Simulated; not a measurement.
Records of electronic-structure calculations.

```
! title: A hypothetical structure for TiMn3
! method: DFT, PBEsol, plane-wave PAW, files of the set soft_1, scalar-relativistic, ferromagnetic start, cell and ions relaxed at zero pressure; PAW set soft_1 (and 1 further level or step)
! program: unnamed code
! settings of one run: cutoff 420 eV, 6×6×6 k-mesh, Fermi-Dirac occupations, smearing width 0.05 eV, collinear spin, PAW set soft 1, starting moments 4 4 4 4 4 4 1 1 μB
! cost: 2 runs, 70 s in all on 4 threads of AMD EPYC 9R14 (Zen 4), shared host (the runs of this entry)
! notes: In doubt: warnings of the run leave room for a lower electronic state, so energies may not be the lowest and differences between runs may mislead. The run is spin-polarised, with a total moment of 9.88 μB a cell (absolute 10.16). The program’s warnings: other magnetic order and seeded moment not kept. Bands cross the Fermi level, so it is a metal or semimetal at this level. The program estimates, without running it, that another magnetic order lies lower than the one relaxed here.
! space group, relaxed: P6_3/mmc
! conventional cell: a = 5.163, b = 5.163, c = 4.225 Å; α = 90.0°, β = 90.0°, γ = 120.0°
! volume per atom: 12.19 Å³ (guess 14.25)
! total moment: 9.88 μB in the cell of 8 atoms
CELL_PARAMETERS angstrom
5.16331 0.00000 0.00000
-2.58166 4.47156 0.00000
0.00000 0.00000 4.22484
ATOMIC_POSITIONS crystal
Mn 0.84203 0.15797 0.75000
Mn 0.31594 0.15797 0.75000
Mn 0.84203 0.68406 0.75000
Mn 0.15797 0.84203 0.25000
Mn 0.68406 0.84203 0.25000
Mn 0.15797 0.31594 0.25000
Ti 0.66667 0.33333 0.25000
Ti 0.33333 0.66667 0.75000
```

```
! title: TiMn3, from a guessed structure to a relaxed one
! method: DFT, PBEsol, plane-wave PAW, files of the set soft_1, scalar-relativistic, ferromagnetic start, cell and ions relaxed at zero pressure; PAW set soft_1 (and 1 further level or step)
! program: unnamed code
! settings of one run: cutoff 420 eV, 6×6×6 k-mesh, Fermi-Dirac occupations, smearing width 0.05 eV, collinear spin, PAW set soft 1, starting moments 4 4 4 4 4 4 1 1 μB
! cost: 2 runs, 87 s in all on 4 threads of AMD EPYC 9R14 (Zen 4), shared host (the runs of this entry)
! notes: In doubt: warnings of the run leave room for a lower electronic state, so energies may not be the lowest and differences between runs may mislead. The run is spin-polarised, with a total moment of 9.86 μB a cell (absolute 10.14). The program’s warnings: other magnetic order and seeded moment not kept. Bands cross the Fermi level, so it is a metal or semimetal at this level. The program estimates, without running it, that another magnetic order lies lower than the one relaxed here.
! space group, relaxed: P6_3/mmc
! conventional cell: a = 5.163, b = 5.163, c = 4.224 Å; α = 90.0°, β = 90.0°, γ = 120.0°
! volume per atom: 12.19 Å³ (guess 14.57)
! total moment: 9.86 μB in the cell of 8 atoms
CELL_PARAMETERS angstrom
5.16258 0.00000 0.00000
-2.58129 4.47093 0.00000
0.00000 0.00000 4.22440
ATOMIC_POSITIONS crystal
Mn 0.84197 0.15803 0.75000
Mn 0.31606 0.15803 0.75000
Mn 0.84197 0.68394 0.75000
Mn 0.15803 0.84197 0.25000
Mn 0.68394 0.84197 0.25000
Mn 0.15803 0.31606 0.25000
Ti 0.66667 0.33333 0.25000
Ti 0.33333 0.66667 0.75000
```

```
! title: TiMn3, from a guessed structure to a relaxed one
! method: DFT, PBEsol, plane-wave PAW, files of the set soft_1, scalar-relativistic, ferromagnetic start, cell and ions relaxed at zero pressure; PAW set soft_1 (and 1 further level or step)
! program: unnamed code
! settings of one run: cutoff 420 eV, 8×8×8 k-mesh, Fermi-Dirac occupations, smearing width 0.05 eV, collinear spin, PAW set soft 1, starting moments 4 4 4 1 μB
! cost: 2 runs, 18 s in all on 4 threads of AMD EPYC 9R14 (Zen 4), shared host (the runs of this entry)
! notes: The run is spin-polarised, with a total moment of 0.95 μB a cell (absolute 1.11). The program’s warnings: seeded moment not kept. Bands cross the Fermi level, so it is a metal or semimetal at this level.
! space group, relaxed: Fm-3m
! conventional cell: a = 5.681, b = 5.681, c = 5.681 Å; α = 90.0°, β = 90.0°, γ = 90.0°
! volume per atom: 11.46 Å³ (guess 12.33)
! total moment: 0.95 μB in the cell of 4 atoms
CELL_PARAMETERS angstrom
0.00000 2.84036 2.84036
2.84036 0.00000 2.84036
2.84036 2.84036 0.00000
ATOMIC_POSITIONS crystal
Mn 0.75000 0.75000 0.75000
Mn 0.25000 0.25000 0.25000
Mn 0.50000 0.50000 0.50000
Ti 0.00000 0.00000 0.00000
```

[Logs are printed without paths, hosts, clocks, repeated set-up lines and the standing remarks that a program may print on its own settings, such as how far it seeks lower states.]

[Hosts, paths, dates, database ids (printed as entryN), source tags and the programs' standing remarks are cut or masked in the printed files.]
